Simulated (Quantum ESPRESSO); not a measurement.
# NaMgF3 (Neighborite): modes at Γ and the response to a field

Aim: the zone-centre modes of NaMgF3 (Neighborite).

Method: DFT LDA, scalar-relativistic, plane waves, PseudoDojo norm-conserving pseudopotentials, in Quantum ESPRESSO 7.5.

The database entry behind the starting cell lists a temperature of 1273 K, so it need not match the best structure at ambient conditions.

**1. The starting structure**

The structure is cubic, space group Pm-3m (No. 221). Conventional cell: a = 3.876 Å, b = 3.876 Å, c = 3.876 Å, α = 90.00°, β = 90.00°, γ = 90.00°. Nearest to Na lie 12 F at 2.74 Å. Mg has 6 F at 1.94 Å nearest. F has 2 Mg at 1.94 Å and 4 Na at 2.74 Å nearest. Farther neighbours and most contacts between anions are not listed.

**2. A probe with smearing**

A cheap run with smearing and empty bands tells whether the crystal has a gap, which decides between fixed occupations and smearing later on.

Input file probe.in:

```
&control
   calculation = 'scf'
   prefix = 'x'
   outdir = './tmp'
   pseudo_dir = './pseudo'
   tprnfor = .true.
   tstress = .true.
   verbosity = 'high'
/
&system
   ibrav = 0
   nat = 5
   ntyp = 3
   ecutwfc = 97.0
   occupations = 'smearing'
   smearing = 'gaussian'
   degauss = 0.01
/
&electrons
   conv_thr = 1.0d-07
   mixing_beta = 0.7
   electron_maxstep = 100
/
ATOMIC_SPECIES
 Na     22.9898  Na.upf
 Mg     24.3050  Mg.upf
 F      18.9984  F.upf
CELL_PARAMETERS angstrom
     3.876000000    0.000000000    0.000000000
     0.000000000    3.876000000    0.000000000
     0.000000000    0.000000000    3.876000000
ATOMIC_POSITIONS crystal
 Na     0.000000000   0.000000000   0.000000000
 Mg     0.500000000   0.500000000   0.500000000
 F      0.500000000   0.500000000   0.000000000
 F      0.000000000   0.500000000   0.500000000
 F      0.500000000   0.000000000   0.500000000
K_POINTS automatic
 6 6 6 0 0 0
```

The run is started by

```bash
$ OMP_NUM_THREADS=1 mpirun -n 4 pw.x -nk 4 -in probe.in > probe.out
```

What it wrote:

```text
[banners, grids, parts of the stress and lines that vanish by symmetry left out]
Program PWSCF v.7.5
     Message from routine setup:
     using ibrav=0 with symmetry is DISCOURAGED, use correct ibrav instead
[...]
kinetic-energy cutoff     =      97.0000  Ry
     charge density cutoff     =     388.0000  Ry
     scf convergence threshold =      1.0E-07
[...]
Exchange-correlation= SLA  PW   NOGX NOGC
                           (   1   4   0   0   0   0   0)
[...]
48 Sym. Ops., with inversion, found
[...]
(     0          1          0      )
                  (     0          0          1      )
[...]
(  0.0000000  1.0000000  0.0000000 )
                  (  0.0000000  0.0000000  1.0000000 )
[...]
(     0         -1          0      )
                  (     0          0          1      )
[...]
(  0.0000000  1.0000000  0.0000000 )
[...]
number of k points=    20  Gaussian smearing, width (Ry)=  0.0100
[...]
c_bands:  2 eigenvalues not converged
[...]
End of self-consistent calculation
[...]
the Fermi energy is     4.7428 ev
!    total energy              =    -357.92505484 Ry
[...]
convergence has been achieved in   7 iterations
[...]
atom    1 type  1   force =     0.00000000    0.00000000    0.00000000
     atom    2 type  2   force =     0.00000000    0.00000000    0.00000000
     atom    3 type  3   force =     0.00000000    0.00000000    0.00000000
     atom    4 type  3   force =     0.00000000    0.00000000    0.00000000
     atom    5 type  3   force =     0.00000000    0.00000000    0.00000000
[...]
Total force =     0.000000     Total SCF correction =     0.000000
[...]
total   stress  (Ry/bohr**3)                   (kbar)     P=      -28.79
[...]
XML data file, charge density, pseudopotentials, collected wavefunctions

   JOB DONE.
```

The job ended after 14 s (4 MPI ranks of Intel Xeon at 2.70GHz, shared host; 53 s of CPU time).

This step gave:

```
volume per atom   : 11.65 Å³
pressure          : -2.879 GPa
gap on the k-mesh : 5.915 eV
```

A gap of 5.9 eV opens on this mesh, so the crystal is taken as an insulator; the start stands at -2.9 GPa.

**3. Relaxation**

The relaxation runs at a cutoff a fifth above that of the response, since stress converges more slowly with the basis than frequencies do. Forces and stress are brought to rest with tight thresholds.

relax.in, as its differences from probe.in of step 2:

```diff
@@ -1,3 +1,3 @@
 &control
-   calculation = 'scf'
+   calculation = 'vc-relax'
    prefix = 'x'
@@ -7,3 +7,5 @@
    tstress = .true.
-   verbosity = 'high'
+   forc_conv_thr = 2.0d-05
+   etot_conv_thr = 1.0d-07
+   nstep = 40
 /
@@ -13,11 +15,15 @@
    ntyp = 3
-   ecutwfc = 97.0
-   occupations = 'smearing'
-   smearing = 'gaussian'
-   degauss = 0.01
+   ecutwfc = 116
+   occupations = 'fixed'
+   nbnd = 22
 /
 &electrons
-   conv_thr = 1.0d-07
+   conv_thr = 1.0d-11
    mixing_beta = 0.7
    electron_maxstep = 100
+/
+&ions
+/
+&cell
+   press_conv_thr = 0.2
 /
```

The run is started by

```bash
$ OMP_NUM_THREADS=1 mpirun -n 4 pw.x -nk 4 -in relax.in > relax.out
```

What it wrote:

```text
[banners, grids, parts of the stress and lines that vanish by symmetry left out]
[banner, memory and clock lines left out]
Program PWSCF v.7.5

[...]
kinetic-energy cutoff     =     116.0000  Ry
     charge density cutoff     =     464.0000  Ry
     scf convergence threshold =      1.0E-11
[...]
energy convergence thresh.=      1.0E-07
     force convergence thresh. =      2.0E-05
     press convergence thresh. =      2.0E-01
     Exchange-correlation= SLA  PW   NOGX NOGC
                           (   1   4   0   0   0   0   0)
[...]
48 Sym. Ops., with inversion, found
[...]
number of k points=    20
[...]
End of self-consistent calculation
[...]
highest occupied, lowest unoccupied level (ev):     1.5550    7.4700
!    total energy              =    -357.92511631 Ry
[...]
convergence has been achieved in  11 iterations
[...]
atom    1 type  1   force =     0.00000000    0.00000000    0.00000000
     atom    2 type  2   force =     0.00000000    0.00000000    0.00000000
     atom    3 type  3   force =     0.00000000    0.00000000    0.00000000
     atom    4 type  3   force =     0.00000000    0.00000000    0.00000000
     atom    5 type  3   force =     0.00000000    0.00000000    0.00000000
     Total force =     0.000000     Total SCF correction =     0.000000
[...]
total   stress  (Ry/bohr**3)                   (kbar)     P=      -28.47
[...]
number of bfgs steps    =   0
[...]
CELL_PARAMETERS (angstrom)
[...]
ATOMIC_POSITIONS (crystal)
Na               0.0000000000        0.0000000000        0.0000000000
Mg               0.5000000000        0.5000000000        0.5000000000
F                0.5000000000        0.5000000000        0.0000000000
F                0.0000000000        0.5000000000        0.5000000000
[...]
New effective cutoffs (rho, wfc):  468.11  117.13
[...]
End of self-consistent calculation
[...]
highest occupied, lowest unoccupied level (ev):     1.6845    7.6687
!    total energy              =    -357.92600664 Ry
[...]
convergence has been achieved in   7 iterations
[...]
atom    1 type  1   force =     0.00000000    0.00000000    0.00000000
     atom    2 type  2   force =     0.00000000    0.00000000    0.00000000
     atom    3 type  3   force =     0.00000000    0.00000000    0.00000000
     atom    4 type  3   force =     0.00000000    0.00000000    0.00000000
     atom    5 type  3   force =     0.00000000    0.00000000    0.00000000
     Total force =     0.000000     Total SCF correction =     0.000000
[...]
total   stress  (Ry/bohr**3)                   (kbar)     P=      -17.54
[...]
number of bfgs steps    =   1
[...]
CELL_PARAMETERS (angstrom)
[...]
ATOMIC_POSITIONS (crystal)
[...]
New effective cutoffs (rho, wfc):  475.01  118.86
[...]
End of self-consistent calculation
[...]
highest occupied, lowest unoccupied level (ev):     1.8843    7.9749
!    total energy              =    -357.92650751 Ry
[...]
convergence has been achieved in   9 iterations
[...]
atom    1 type  1   force =     0.00000000    0.00000000    0.00000000
     atom    2 type  2   force =     0.00000000    0.00000000    0.00000000
     atom    3 type  3   force =     0.00000000    0.00000000    0.00000000
     atom    4 type  3   force =     0.00000000    0.00000000    0.00000000
[...]
Total force =     0.000000     Total SCF correction =     0.000000
[...]
total   stress  (Ry/bohr**3)                   (kbar)     P=        0.37
[...]
number of bfgs steps    =   2
[...]
CELL_PARAMETERS (angstrom)
[...]
ATOMIC_POSITIONS (crystal)
[...]
New effective cutoffs (rho, wfc):  474.87  118.82
[...]
End of self-consistent calculation
[...]
highest occupied, lowest unoccupied level (ev):     1.8802    7.9685
!    total energy              =    -357.92650771 Ry
[...]
convergence has been achieved in   6 iterations
[...]
Total force =     0.000000     Total SCF correction =     0.000000
[...]
total   stress  (Ry/bohr**3)                   (kbar)     P=       -0.01
[...]
number of bfgs steps    =   3
[...]
small trust_radius: resetting bfgs history
[...]
CELL_PARAMETERS (angstrom)
[...]
ATOMIC_POSITIONS (crystal)
[...]
New effective cutoffs (rho, wfc):  474.87  118.82
[...]
End of self-consistent calculation
[...]
highest occupied, lowest unoccupied level (ev):     1.8802    7.9686
!    total energy              =    -357.92650771 Ry
[...]
convergence has been achieved in   3 iterations
[...]
atom    3 type  3   force =     0.00000000    0.00000000    0.00000000
     atom    4 type  3   force =     0.00000000    0.00000000    0.00000000
     atom    5 type  3   force =     0.00000000    0.00000000    0.00000000
     Total force =     0.000000     Total SCF correction =     0.000000
[...]
total   stress  (Ry/bohr**3)                   (kbar)     P=       -0.01
[...]
bfgs converged in   5 scf cycles and   4 bfgs steps
[...]
End of BFGS Geometry Optimization
     Final enthalpy           =    -357.9265077141 Ry
     File ./tmp/x.bfgs deleted, as requested
[...]
CELL_PARAMETERS (angstrom)
[...]
ATOMIC_POSITIONS (crystal)
[...]
F                0.0000000000        0.5000000000        0.5000000000
F                0.5000000000        0.0000000000        0.5000000000
[...]
Final scf calculation at the relaxed structure.
[...]
kinetic-energy cutoff     =     116.0000  Ry
     charge density cutoff     =     464.0000  Ry
     scf convergence threshold =      1.0E-13
[...]
press convergence thresh. =      2.0E-01
     Exchange-correlation= SLA  PW   NOGX NOGC
                           (   1   4   0   0   0   0   0)
[...]
48 Sym. Ops., with inversion, found
[...]
number of k points=    20
[...]
c_bands:  1 eigenvalues not converged
[...]
End of self-consistent calculation
[...]
highest occupied, lowest unoccupied level (ev):     1.8802    7.9686
!    total energy              =    -357.92649968 Ry
[...]
convergence has been achieved in  13 iterations
[...]
atom    1 type  1   force =     0.00000000    0.00000000    0.00000000
     atom    2 type  2   force =     0.00000000    0.00000000    0.00000000
     atom    3 type  3   force =     0.00000000    0.00000000    0.00000000
     atom    4 type  3   force =     0.00000000    0.00000000    0.00000000
     atom    5 type  3   force =     0.00000000    0.00000000    0.00000000
     Total force =     0.000000     Total SCF correction =     0.000000
[...]
total   stress  (Ry/bohr**3)                   (kbar)     P=        0.03
[...]
XML data file, charge density, pseudopotentials, collected wavefunctions
```

Run time: 1.9 min. Hardware: 4 MPI ranks.

Relaxation path:

```csv
step,energy less that of the first step (eV),largest force (eV/Å),pressure (GPa),volume (Å³)
1,0.0000,0.0000,-2.85,58.23
2,-0.0121,0.0000,-1.75,57.39
3,-0.0189,0.0000,0.04,56.14
4,-0.0189,0.0000,0.00,56.17
5,-0.0189,0.0000,0.00,56.17
6,-0.0188,0.0000,0.00,56.17
```

```csv
"conventional cell, symmetrised",before,after,change
a (Å),3.876,3.830,-1.2 %
b (Å),3.876,3.830,-1.2 %
c (Å),3.876,3.830,-1.2 %
volume (Å³/atom),11.65,11.23,-3.5 %
```

The relaxed structure:

```xyz
5
Lattice="3.8297 0.0000 0.0000 0.0000 3.8297 0.0000 0.0000 0.0000 3.8297" Properties=species:S:1:pos:R:3 pbc="T T T"
Na    0.0000    0.0000    0.0000
Mg    1.9148    1.9148    1.9148
F     1.9148    1.9148    0.0000
F     0.0000    1.9148    1.9148
F     1.9148    0.0000    1.9148
```

The last row of the table of steps is pw.x's closing run on a basis chosen anew for the final cell, so its energy can jump.

This step gave:

```
volume per atom   : 11.23 Å³
pressure          : 0.003000 GPa
gap on the k-mesh : 6.088 eV
```

The volume changes by -3.5 % from the cell with which this run began.

**4. Self-consistent run for the response**

Perturbation theory inherits every error of the wavefunctions, so the threshold is set near the limit of the arithmetic. With a gap, occupations are fixed, which also allows the response to an electric field.

Input file scf.in:

```
&control
   calculation = 'scf'
   prefix = 'x'
   outdir = './tmp'
   pseudo_dir = './pseudo'
   tprnfor = .true.
   tstress = .true.
/
&system
   ibrav = 0
   nat = 5
   ntyp = 3
   ecutwfc = 97.0
   occupations = 'fixed'
   nbnd = 22
/
&electrons
   conv_thr = 1.0d-12
   mixing_beta = 0.7
   electron_maxstep = 100
/
ATOMIC_SPECIES
 Na     22.9898  Na.upf
 Mg     24.3050  Mg.upf
 F      18.9984  F.upf
CELL_PARAMETERS angstrom
     3.829684362    0.000000000    0.000000000
     0.000000000    3.829684362    0.000000000
     0.000000000    0.000000000    3.829684362
ATOMIC_POSITIONS crystal
 Na     0.000000000   0.000000000   0.000000000
 Mg     0.500000000   0.500000000   0.500000000
 F      0.500000000   0.500000000   0.000000000
 F      0.000000000   0.500000000   0.500000000
 F      0.500000000   0.000000000   0.500000000
K_POINTS automatic
 8 8 8 0 0 0
```

The run is started by

```bash
$ OMP_NUM_THREADS=1 mpirun -n 4 pw.x -nk 4 -in scf.in > scf.out
```

What it wrote:

```text
[banners, grids, parts of the stress and lines that vanish by symmetry left out]
[banner, memory and clock lines left out]
Program PWSCF v.7.5

[...]
kinetic-energy cutoff     =      97.0000  Ry
     charge density cutoff     =     388.0000  Ry
     scf convergence threshold =      1.0E-12
[...]
Exchange-correlation= SLA  PW   NOGX NOGC
                           (   1   4   0   0   0   0   0)
[...]
48 Sym. Ops., with inversion, found
[...]
number of k points=    35
[...]
End of self-consistent calculation
[...]
highest occupied, lowest unoccupied level (ev):     1.8802    7.9686
!    total energy              =    -357.92643795 Ry
[...]
convergence has been achieved in  13 iterations
[...]
atom    1 type  1   force =     0.00000000    0.00000000    0.00000000
     atom    2 type  2   force =     0.00000000    0.00000000    0.00000000
     atom    3 type  3   force =     0.00000000    0.00000000    0.00000000
     atom    4 type  3   force =     0.00000000    0.00000000    0.00000000
     atom    5 type  3   force =     0.00000000    0.00000000    0.00000000
     Total force =     0.000000     Total SCF correction =     0.000000
[...]
total   stress  (Ry/bohr**3)                   (kbar)     P=       -0.13
[...]
XML data file, charge density, pseudopotentials, collected wavefunctions
```

The job ended after 28 s (4 MPI ranks; 1.9 min of CPU time).

Numbers from this step:

```
pressure : -0.01300 GPa
```

The cell stands at -0.013 GPa, close enough for phonons.

[end of part 1 of 3]

[Host names and launcher messages were left out of these logs when they were recorded.]

[Logs are printed without paths, hosts, clocks, repeated set-up lines and the standing remarks that a program may print on its own settings, such as how far it seeks lower states.]

[Hosts, paths, dates, database ids (printed as entryN), source tags and the programs' standing remarks are cut or masked in the printed files.]
